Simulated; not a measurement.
## I(V) of Cr(100) / 1 layer LiH / Cr(100)

Aim: the current through Cr(100) / 1 layer LiH / Cr(100) against voltage, with the density solved under bias.

Program: an electronic-structure code. Level of theory: plane-wave DFT, PBE+D3(BJ), PAW files; relaxation of a short slab with its lowest layers held; PAW set soft_1, in the first sound run; inputs show where later runs differ. Results are calculated unless marked as measured.

### 1. Set-up

The cell holds 10 atoms: 8 Cr, 1 H and 1 Li. Its edges and angles: a = 2.884 Å, b = 2.884 Å, c = 27.249 Å, α = 90.0°, β = 90.0°, γ = 90.0°. It derives from LiH and Cr. Vacuum lies along c.

Structure file:

```cif
data_structure
_symmetry_space_group_name_H-M 'P 1'
_symmetry_Int_Tables_number 1
_cell_length_a 2.8839
_cell_length_b 2.8839
_cell_length_c 27.2492
_cell_angle_alpha 90.000
_cell_angle_beta 90.000
_cell_angle_gamma 90.000
_cell_volume 226.63
loop_
_atom_site_label
_atom_site_type_symbol
_atom_site_fract_x
_atom_site_fract_y
_atom_site_fract_z
_atom_site_occupancy
Cr1 Cr 0.50000 0.50000 0.22019 1
Cr2 Cr 0.00000 0.00000 0.27311 1
Cr3 Cr 0.50000 0.50000 0.32602 1
Cr4 Cr 0.00000 0.00000 0.37894 1
H5 H 0.00000 0.00000 0.44495 1
Li6 Li 0.50000 0.50000 0.44495 1
Cr7 Cr 0.00000 0.00000 0.51096 1
Cr8 Cr 0.50000 0.50000 0.56388 1
Cr9 Cr 0.00000 0.00000 0.61680 1
Cr10 Cr 0.50000 0.50000 0.66972 1
```

### 2. Relaxing the junction's middle

The distances at the junction aren't known in advance. A short slab of four layers a side finds them cheaply; its lowest layers are held. D3(BJ) dispersion is added in case the barrier binds weakly; it also acts between the metal's atoms, where it tends to overbind.

input.yaml reads:

```yaml
crystal:
  lattice:
    - [2.8839, 0.0, 0.0]
    - [0.0, 2.8839, 0.0]
    - [0.0, 0.0, 27.249230662]
  atoms:
    - { symbol: Cr, position: [0.5, 0.5, 0.2201897028] }
    - { symbol: Cr, position: [0.0, 0.0, 0.2731067931] }
    - { symbol: Cr, position: [0.5, 0.5, 0.3260238834] }
    - { symbol: Cr, position: [0.0, 0.0, 0.3789409737] }
    - { symbol: H, position: [0.0, 0.0, 0.4449525743] }
    - { symbol: Li, position: [0.5, 0.5, 0.4449525743] }
    - { symbol: Cr, position: [0.0, 0.0, 0.5109641749] }
    - { symbol: Cr, position: [0.5, 0.5, 0.5638812652] }
    - { symbol: Cr, position: [0.0, 0.0, 0.6167983555] }
    - { symbol: Cr, position: [0.5, 0.5, 0.6697154459] }
kpoints:
  mp_grid: { grid: [9, 9, 1] }
hamiltonian:
  xc: pbe
  dispersion: d3bj
  pseudopotentials: { kind: paw, paw: { folder: soft_1 } }
scf:
  occupations: { method: fermi_dirac, width: 0.1 }
relax:
  f_tol: 0.03
  max_steps: 80
  constraints: [{ sites: [0, 1] }]
output:
  write_potential: true
  write_density: true
  volumetric_format: npy
```

Run with:

```
dft run input.yaml --threads 4 --pin off --max-ram 15360MiB --backend cpu --events-out ev --progress --plain --runs-dir out
```

Numbers of over 12 decimals in the logs are rounded to 6 here.

What it wrote:

```text
Warning: crystal.symmetry: narrowed to the stabiliser of the relax constraints — unitary ops 16 → 8; lowered at sites 0, 1, 8, 9 (the operations that carried what is held of a site onto what its image site leaves free; the constrained walk keeps no symmetry that its constraints do not admit)
Engine: dft, aarch64-unknown-linux-gnu
Pseudopotentials: kind: paw
Pseudopotential: Cr, paw, valence charge 14, recommended cutoff 420 eV (normal), soft_1/Cr.paw
Pseudopotential: H, paw, valence charge 1, recommended cutoff 420 eV (normal), soft_1/H.paw
Pseudopotential: Li, paw, valence charge 3, recommended cutoff 420 eV (normal), soft_1/Li.paw
Functional definition: PBE
  parameter kappa = 0.804
  parameter beta = 0.066725
  exchange = pbe_x(kappa = kappa, mu = beta*pi^2/3)
  correlation = pbe_c(beta = beta)
Crystal: 10 atoms, lattice volume = 226.629 Å³
Basis set: ecut = 420 eV, 4407 PW (Γ), exchange–correlation on 40×40×384 points (8 copies of the dense FFT grid, shifted against one another)
Bands: 70, of which v1, the nominal top of the filled ones, is band 58 counted from 1 (57 counted from 0)
Symmetry: 8 space group operations
k-points: 15 of 81
Non-local potential: Cr, projectors of the file, l = 0: 3, l = 1: 2, l = 2: 3, l = 3: 1
Non-local potential: H, projectors of the file, l = 0: 2, l = 1: 1
Non-local potential: Li, projectors of the file, l = 0: 3, l = 1: 2, l = 2: 1
PAW form: soft (Blöchl's): semilocal exchange-correlation on the pseudo side does not see the compensation charge
PAW one-centre angular grid: Cr, 590 points (default); XC on 64 Gauss nodes
PAW one-centre angular grid: H, 110 points (default); XC on 64 Gauss nodes
PAW one-centre angular grid: Li, 110 points (default); XC on 96 Gauss nodes
Initial density: superposition of atomic densities (neutral atoms: chi_scale 0, normalization atom)
Initial wavefunctions: pseudopotential atomic-orbital guess
Functional: x = pbe(κ = 0.804, μ = 0.219515), c = pbe(β = 0.066725)
SCF iter   1: F=—  HF=-27259.326169 eV  |F-HF|=—  |Δ(HF+E_count)|=         —  Δρ=1.93e-1  dr2=3.74e2  ethr=3.10e-3  ⟨swp⟩=8.9  Hψ=4655  notcnv=0
preconditioner: auto → LDOS  [metal: Δε(μ)=0.002 eV  Ē_g=4.165 eV  σ=0.100 eV  W_gap=0.01  n_scr=56 (ndim 8)  ℏωp=17.4 eV  f_vac=0.430  D(μ)=6.68/eV (n_scr^D=48)  β→1.0]
SCF iter   2: F=—  HF=-27304.016590 eV  |F-HF|=—  |Δ(HF+E_count)|=    4.47e1  Δρ=4.32e-1  dr2=1.55e3  ethr=3.10e-3  ⟨swp⟩=12.9  Hψ=6881  notcnv=0  defer=6  recentre
SCF iter   3: F=—  HF=-27241.923441 eV  |F-HF|=—  |Δ(HF+E_count)|=    6.21e1  Δρ=9.49e-2  dr2=6.37e1  ethr=3.10e-3  ⟨swp⟩=8.7  Hψ=4200  notcnv=0  defer=8
SCF iter   4: F=—  HF=-27240.460230 eV  |F-HF|=—  |Δ(HF+E_count)|=    1.46e0  Δρ=2.19e-2  dr2=3.26e0  ethr=3.10e-3  ⟨swp⟩=6.5  Hψ=2331  notcnv=0  defer=10
SCF iter   5: F=—  HF=-27240.349272 eV  |F-HF|=—  |Δ(HF+E_count)|=   1.11e-1  Δρ=1.94e-2  dr2=5.37e0  ethr=2.81e-3  ⟨swp⟩=3.6  Hψ=1510  notcnv=0  defer=3
SCF iter   6: F=—  HF=-27240.332840 eV  |F-HF|=—  |Δ(HF+E_count)|=   1.64e-2  Δρ=5.14e-3  dr2=1.91e-1  ethr=2.81e-3  ⟨swp⟩=2.1  Hψ=1155  notcnv=0  defer=1
SCF iter   7: F=—  HF=-27240.324585 eV  |F-HF|=—  |Δ(HF+E_count)|=   8.26e-3  Δρ=3.15e-3  dr2=9.20e-2  ethr=1.64e-4  ⟨swp⟩=3.9  Hψ=1734  notcnv=0  defer=3
SCF iter   8: F=—  HF=-27240.327713 eV  |F-HF|=—  |Δ(HF+E_count)|=   3.13e-3  Δρ=1.74e-3  dr2=1.73e-2  ethr=7.94e-5  ⟨swp⟩=1.5  Hψ=1116  notcnv=0
SCF iter   9: F=—  HF=-27240.328900 eV  |F-HF|=—  |Δ(HF+E_count)|=   1.19e-3  Δρ=3.56e-4  dr2=4.81e-4  ethr=1.49e-5  ⟨swp⟩=2.2  Hψ=1335  notcnv=0  defer=1
SCF iter  10: F=—  HF=-27240.329090 eV  |F-HF|=—  |Δ(HF+E_count)|=   1.90e-4  Δρ=2.66e-4  dr2=2.44e-4  ethr=4.14e-7  ⟨swp⟩=3.1  Hψ=1561  notcnv=0
SCF iter  11: F=—  HF=-27240.329114 eV  |F-HF|=—  |Δ(HF+E_count)|=   2.40e-5  Δρ=1.45e-4  dr2=1.37e-4  ethr=2.10e-7  ⟨swp⟩=2.1  Hψ=1262  notcnv=0
SCF iter  12: F=-27240.329115 eV  HF=-27240.329118 eV  |F-HF|=3.52e-6  |Δ(HF+E_count)|=   4.29e-6  Δρ=2.61e-5  dr2=5.55e-6  ethr=1.94e-8  ⟨swp⟩=17.0  Hψ=11827  notcnv=0
SCF 1 converged in 12 iterations: F = -27240.329115 eV  dr2 = 5.55e-6
  greatest PAW one-centre occupation: 1.000 electrons in one spin orbital (limit 2), on the Cr atom at site 1 (counted from 0), in its partial waves of l = 0
relax step   1: F+E_penalty+E_count = -27240.32911465 eV  Δ(F+E_penalty+E_count) = +0.000e0 eV  max|allowed force component| = 1.598e0 eV/Å  Δτ_max = 0.0000 Å  (12 SCF iters, dr2 threshold 2.25e-5 eV, accepted)
Initial density: handed on by an earlier stage of this run
Initial wavefunctions: those handed on with the density
SCF iter   1: F=—  HF=-27241.006178 eV  |F-HF|=—  |Δ(HF+E_count)|=         —  Δρ=4.51e-2  dr2=2.09e1  ethr=3.10e-3  ⟨swp⟩=6.3  Hψ=2747  notcnv=0
preconditioner: auto → LDOS  [metal: Δε(μ)=0.013 eV  Ē_g=3.002 eV  σ=0.100 eV  W_gap=0.03  n_scr=56 (ndim 8)  ℏωp=17.4 eV  f_vac=0.442  D(μ)=13.92/eV (n_scr^D=156)  β→1.0]
SCF iter   2: F=—  HF=-27240.777774 eV  |F-HF|=—  |Δ(HF+E_count)|=   2.28e-1  Δρ=2.13e-2  dr2=1.27e0  ethr=3.10e-3  ⟨swp⟩=2.0  Hψ=1365  notcnv=0
SCF iter   3: F=—  HF=-27240.734919 eV  |F-HF|=—  |Δ(HF+E_count)|=   4.29e-2  Δρ=1.43e-2  dr2=7.36e-1  ethr=1.09e-3  ⟨swp⟩=3.1  Hψ=1629  notcnv=0
SCF iter   4: F=—  HF=-27240.713607 eV  |F-HF|=—  |Δ(HF+E_count)|=   2.13e-2  Δρ=2.12e-3  dr2=1.11e-2  ethr=6.35e-4  ⟨swp⟩=2.1  Hψ=1350  notcnv=0
SCF iter   5: F=—  HF=-27240.711599 eV  |F-HF|=—  |Δ(HF+E_count)|=   2.01e-3  Δρ=5.52e-4  dr2=4.48e-3  ethr=9.56e-6  ⟨swp⟩=2.2  Hψ=1567  notcnv=0
SCF iter   6: F=—  HF=-27240.711666 eV  |F-HF|=—  |Δ(HF+E_count)|=   6.71e-5  Δρ=2.04e-4  dr2=3.58e-4  ethr=3.87e-6  ⟨swp⟩=1.4  Hψ=1082  notcnv=0
SCF iter   7: F=—  HF=-27240.711718 eV  |F-HF|=—  |Δ(HF+E_count)|=   5.22e-5  Δρ=1.05e-4  dr2=3.28e-5  ethr=8.62e-8  ⟨swp⟩=12.4  Hψ=9877  notcnv=0
SCF iter   8: F=-27240.711705 eV  HF=-27240.711722 eV  |F-HF|=1.63e-5  |Δ(HF+E_count)|=   3.84e-6  Δρ=6.50e-5  dr2=2.11e-5  ethr=2.83e-8  ⟨swp⟩=12.6  Hψ=9557  notcnv=0
SCF 2 converged in 8 iterations: F = -27240.711705 eV  dr2 = 2.11e-5
  greatest PAW one-centre occupation: 1.000 electrons in one spin orbital (limit 2), on the Cr atom at site 8 (counted from 0), in its partial waves of l = 0
relax step   2: F+E_penalty+E_count = -27240.71170546 eV  Δ(F+E_penalty+E_count) = -3.826e-1 eV  max|allowed force component| = 1.249e0 eV/Å  Δτ_max = 0.1944 Å  (8 SCF iters, dr2 threshold 1.00e-4 eV, accepted)
SCF iter   1: F=—  HF=-27241.270755 eV  |F-HF|=—  |Δ(HF+E_count)|=         —  Δρ=4.57e-2  dr2=1.70e1  ethr=3.10e-3  ⟨swp⟩=5.5  Hψ=2828  notcnv=0
preconditioner: auto → LDOS  [metal: Δε(μ)=0.023 eV  Ē_g=3.103 eV  σ=0.100 eV  W_gap=0.06  n_scr=56 (ndim 8)  ℏωp=17.4 eV  f_vac=0.450  D(μ)=12.29/eV (n_scr^D=122)  β→1.0]
SCF iter   2: F=—  HF=-27241.329265 eV  |F-HF|=—  |Δ(HF+E_count)|=   5.85e-2  Δρ=5.28e-2  dr2=9.32e0  ethr=3.10e-3  ⟨swp⟩=2.7  Hψ=1683  notcnv=0
SCF iter   3: F=—  HF=-27241.027303 eV  |F-HF|=—  |Δ(HF+E_count)|=   3.02e-1  Δρ=1.94e-2  dr2=1.52e0  ethr=3.10e-3  ⟨swp⟩=3.5  Hψ=2214  notcnv=0
SCF iter   4: F=—  HF=-27240.984358 eV  |F-HF|=—  |Δ(HF+E_count)|=   4.29e-2  Δρ=2.91e-3  dr2=3.37e-2  ethr=1.31e-3  ⟨swp⟩=2.7  Hψ=1330  notcnv=0
SCF iter   5: F=—  HF=-27240.982762 eV  |F-HF|=—  |Δ(HF+E_count)|=   1.60e-3  Δρ=6.51e-4  dr2=4.21e-3  ethr=2.90e-5  ⟨swp⟩=2.0  Hψ=1417  notcnv=0
SCF iter   6: F=—  HF=-27240.982902 eV  |F-HF|=—  |Δ(HF+E_count)|=   1.40e-4  Δρ=3.28e-4  dr2=7.38e-4  ethr=3.63e-6  ⟨swp⟩=2.0  Hψ=1381  notcnv=0
SCF iter   7: F=—  HF=-27240.982939 eV  |F-HF|=—  |Δ(HF+E_count)|=   3.78e-5  Δρ=1.35e-4  dr2=7.69e-5  ethr=8.40e-8  ⟨swp⟩=12.6  Hψ=9886  notcnv=0
SCF iter   8: F=-27240.982926 eV  HF=-27240.982941 eV  |F-HF|=1.44e-5  |Δ(HF+E_count)|=   1.25e-6  Δρ=6.63e-5  dr2=2.04e-5  ethr=6.63e-8  ⟨swp⟩=12.8  Hψ=9621  notcnv=0
WARN: dispersion: an atom stands within reach of a switch of its C6 between two reference coordination numbers of its element: through that C6 alone, e_disp changes by 0.025 eV or more while the distances to its neighbours run over a stretch of 0.05 Å that contains this geometry (sites counted from 0 in the run's list of atoms or, in a supercell that it derives, in that cell's: here a list of 10) — site 0 (Cr): coordination number 6.607 (about 6.17 to 7.05 with every neighbour 0.05 Å farther or nearer), switch near 6.223 between the references 10.619 (weight 1.00) and 1.827 (weight 0.00), e_disp changing by some 0.20 eV. [rest of the remark cut]
SCF 3 converged in 8 iterations: F = -27240.982926 eV  dr2 = 2.04e-5
  greatest PAW one-centre occupation: 1.000 electrons in one spin orbital (limit 2), on the Cr atom at site 2 (counted from 0), in its partial waves of l = 0
relax step   3: F+E_penalty+E_count = -27240.98292627 eV  Δ(F+E_penalty+E_count) = -2.712e-1 eV  max|allowed force component| = 3.557e-1 eV/Å  Δτ_max = 0.1947 Å  (8 SCF iters, dr2 threshold 9.75e-5 eV, accepted)
[...]
relax step   4: F+E_penalty+E_count = -27241.05738787 eV  Δ(F+E_penalty+E_count) = -7.446e-2 eV  max|allowed force component| = 3.192e-1 eV/Å  Δτ_max = 0.1923 Å  (10 SCF iters, dr2 threshold 1.03e-5 eV, accepted)
[...]
relax step   5: F+E_penalty+E_count = -27241.09001622 eV  Δ(F+E_penalty+E_count) = -3.263e-2 eV  max|allowed force component| = 1.754e-1 eV/Å  Δτ_max = 0.1921 Å  (9 SCF iters, dr2 threshold 8.27e-6 eV, accepted)
[...]
relax step   6: F+E_penalty+E_count = -27241.09147145 eV  Δ(F+E_penalty+E_count) = -1.455e-3 eV  max|allowed force component| = 4.228e-2 eV/Å  Δτ_max = 0.0127 Å  (6 SCF iters, dr2 threshold 9.29e-6 eV, accepted)
SCF iter   1: F=—  HF=-27241.091820 eV  |F-HF|=—  |Δ(HF+E_count)|=         —  Δρ=1.95e-3  dr2=4.48e-2  ethr=2.90e-4  ⟨swp⟩=1.3  Hψ=1340  notcnv=0
preconditioner: auto → LDOS  [metal: Δε(μ)=0.012 eV  Ē_g=3.136 eV  σ=0.100 eV  W_gap=0.03  n_scr=56 (ndim 8)  ℏωp=17.4 eV  f_vac=0.462  D(μ)=13.45/eV (n_scr^D=148)  β→1.0]
SCF iter   2: F=—  HF=-27241.091398 eV  |F-HF|=—  |Δ(HF+E_count)|=   4.23e-4  Δρ=1.05e-3  dr2=3.13e-3  ethr=3.86e-5  ⟨swp⟩=1.0  Hψ=1215  notcnv=0
SCF iter   3: F=—  HF=-27241.091345 eV  |F-HF|=—  |Δ(HF+E_count)|=   5.29e-5  Δρ=7.21e-4  dr2=1.94e-3  ethr=2.70e-6  ⟨swp⟩=2.0  Hψ=1366  notcnv=0
SCF iter   4: F=—  HF=-27241.091296 eV  |F-HF|=—  |Δ(HF+E_count)|=   4.85e-5  Δρ=1.01e-4  dr2=2.29e-5  ethr=1.67e-6  ⟨swp⟩=1.9  Hψ=1137  notcnv=0
SCF iter   5: F=—  HF=-27241.091608 eV  |F-HF|=—  |Δ(HF+E_count)|=   3.12e-4  Δρ=2.50e-5  dr2=2.87e-6  ethr=1.98e-8  ⟨swp⟩=2.3  Hψ=1741  notcnv=0
SCF iter   6: F=—  HF=-27241.091609 eV  |F-HF|=—  |Δ(HF+E_count)|=   6.33e-7  Δρ=7.21e-6  dr2=1.28e-7  ethr=2.48e-9  ⟨swp⟩=2.0  Hψ=1660  notcnv=0
SCF iter   7: F=-27241.091609 eV  HF=-27241.091609 eV  |F-HF|=1.81e-8  |Δ(HF+E_count)|=   2.33e-7  Δρ=2.89e-6  dr2=3.23e-8  ethr=8.62e-11  ⟨swp⟩=10.8  Hψ=7285  notcnv=0
SCF 7 converged in 7 iterations: F = -27241.091609 eV  dr2 = 3.23e-8
relax step   7: F+E_penalty+E_count = -27241.09160889 eV  Δ(F+E_penalty+E_count) = -1.374e-4 eV  max|allowed force component| = 2.011e-2 eV/Å  Δτ_max = 0.0059 Å  (7 SCF iters, accepted)
NSCF: frozen V_eff on 15 k-points
the band table was solved once a step of the walk had ended and its energy, with any forces and stress, was formed, with the checks that follow a solve (4864 applications of the Hamiltonian). They found nothing against the state; the energy, forces and stress were not computed again (output.eigenvalues in the input reference)
WARN: The output density's exchange-correlation potential varies sharply where the density is thin. Do not read a vacuum level from v_tot or v_xc, or from such a field of the output density. On a cell that repeats whose density bears no net charge and no dipole along the vacuum's axis use v_es (v_loc + v_h of the components); under efield.dipole_correction with no amplitude use v_es + v_field, which holds any externa [...]
SCF converged after 7 iterations
Free energy (F): -27241.091609 eV
Harris-Foulkes:  -27241.091609 eV  (|F-HF|=1.81e-8)
Internal energy: -27240.660250 eV  (E = F + TS)
E sigma→0 (E₀):  -27240.875929 eV
Entropy (-TS):   -0.431359 eV (-43.136 meV/atom)
Fermi energy:    5.992785 eV
--- Per-component energies (eV) ---
  E_band       = -2693.504579
  E_kinetic    = 2455.500289
  E_local      = -176406.914835  (includes V_loc(G=0)·N_el)
  E_nonlocal   = 325.297384
  E_hartree    = 87160.352507
  E_xc         = -943.110899
  E_vxc        = -1200.536562  (∫ρ·V_xc dr)
  E_paw        = -9779.635065  (= ΣΔE_a)
  E_vpaw       = -2187.543042  (= ΣTr[D̂ρ^β])
  E_aug_tail   = 0.005267  (compensation charges beyond the density's cutoff)
  E_ewald      = 69951.274815
  E_disp       = -3.429714  (pairwise vdW)
  E_smearing   = -0.431359  (= −TS)
  E_closure    = 0.000000  (closes the sum)
  Σ components = -27241.091609   (vs F -27241.091609, Δ=0.00e0)
--- Forces (eV/Å), atoms counted from 1 ---
  atom   1  Cr     0.00000000     0.00000000     1.81780364
  atom   2  Cr    -0.00000000     0.00000000    -1.81447874
  atom   3  Cr    -0.00000000     0.00000000     0.00050715
  atom   4  Cr     0.00000000     0.00000000    -0.01308799
  atom   5  H     -0.00000000     0.00000000     0.02010795
  atom   6  Li    -0.00000000     0.00000000    -0.00304834
  atom   7  Cr     0.00000000     0.00000000    -0.01230913
  atom   8  Cr    -0.00000000     0.00000000    -0.00116573
  atom   9  Cr     0.00000000     0.00000000     0.00162162
  atom  10  Cr     0.00000000     0.00000000     0.00418968
  max |Σ_I F_I| component: 1.40e-4 eV/Å
--- Band table (eV; the first three rows and the last of 15) ---
  k-point 0: bands = [... 54 lower, 5.7816, 5.7816, 5.8233, 5.8545, 5.8545, 5.8870, 6.3176, 6.3774, ... 8 higher]
  k-point 1: bands = [... 54 lower, 5.7665, 5.8620, 5.8863, 5.8980, 6.0239, 6.0406, 6.1307, 6.3225, ... 8 higher]
  k-point 2: bands = [... 54 lower, 5.5298, 5.7935, 5.8097, 5.8146, 5.9462, 5.9993, 6.4871, 6.7070, ... 8 higher]
  k-point 14: bands = [... 54 lower, 5.9303, 5.9552, 6.6027, 6.8268, 6.8899, 7.0356, 7.1126, 7.1683, ... 8 higher]
--- Relaxed structure (7 steps of the walk, 7 accepted, 0 SCFs on fresh bases) ---
  F+E_penalty+E_count = -27241.09160889 eV   max|allowed force component| = 2.011e-2 eV/Å
  atoms:
    - { symbol: Cr, position: [0.5, 0.5, 0.220190] }
    - { symbol: Cr, position: [0.0, 0.0, 0.27310679311] }
    - { symbol: Cr, position: [0.5, 0.5, 0.327040] }
    - { symbol: Cr, position: [0, 0.0, 0.371850] }
    - { symbol: H, position: [0, 0.0, 0.435798] }
    - { symbol: Li, position: [0.5, 0.5, 0.435759] }
    - { symbol: Cr, position: [0, 0.0, 0.499950] }
    - { symbol: Cr, position: [0.5, 0.5, 0.542023] }
    - { symbol: Cr, position: [0, 0.0, 0.600503] }
    - { symbol: Cr, position: [0.5, 0.5, 0.642166] }
```

Wall time 58 s (4 threads of Arm Neoverse V1, shared host); peak memory 0.72 GiB.

This run has no spin polarisation, although Cr can carry a moment.

Step by step:

```tsv
step	energy less that of the first step (eV)	largest force component (eV/Å)
1	0.0000	1.5982
2	-0.3826	1.2487
3	-0.6538	0.3557
4	-0.7283	0.3192
5	-0.7609	0.1754
6	-0.7624	0.0423
7	-0.7625	0.0201
```

The atoms that moved most (Å):

```tsv
atom	dx	dy	dz	length
Cr10	0.000	0.000	-0.751	0.751
Cr8	0.000	0.000	-0.596	0.596
Cr9	0.000	0.000	-0.444	0.444
Cr7	0.000	0.000	-0.300	0.300
Li6	0.000	0.000	-0.251	0.251
H5	0.000	0.000	-0.249	0.249
Cr4	0.000	0.000	-0.193	0.193
Cr3	0.000	0.000	0.028	0.028
```

This step gave:

```
free energy             : -27241.0916 eV
energy at zero smearing : -27240.8759 eV
Fermi energy            : 5.993 eV
```

One spacing between layers goes from 1.44 Å at the start to 1.14 Å. The largest force component on a free atom ends at 0.020 eV/Å, under the tolerance of 0.03, after 7 steps.

[end of part 1 of 2]

[Logs are printed without paths, hosts, clocks, repeated set-up lines and the standing remarks that a program may print on its own settings, such as how far it seeks lower states.]

[Hosts, paths, dates, database ids (printed as entryN), source tags and the programs' standing remarks are cut or masked in the printed files.]
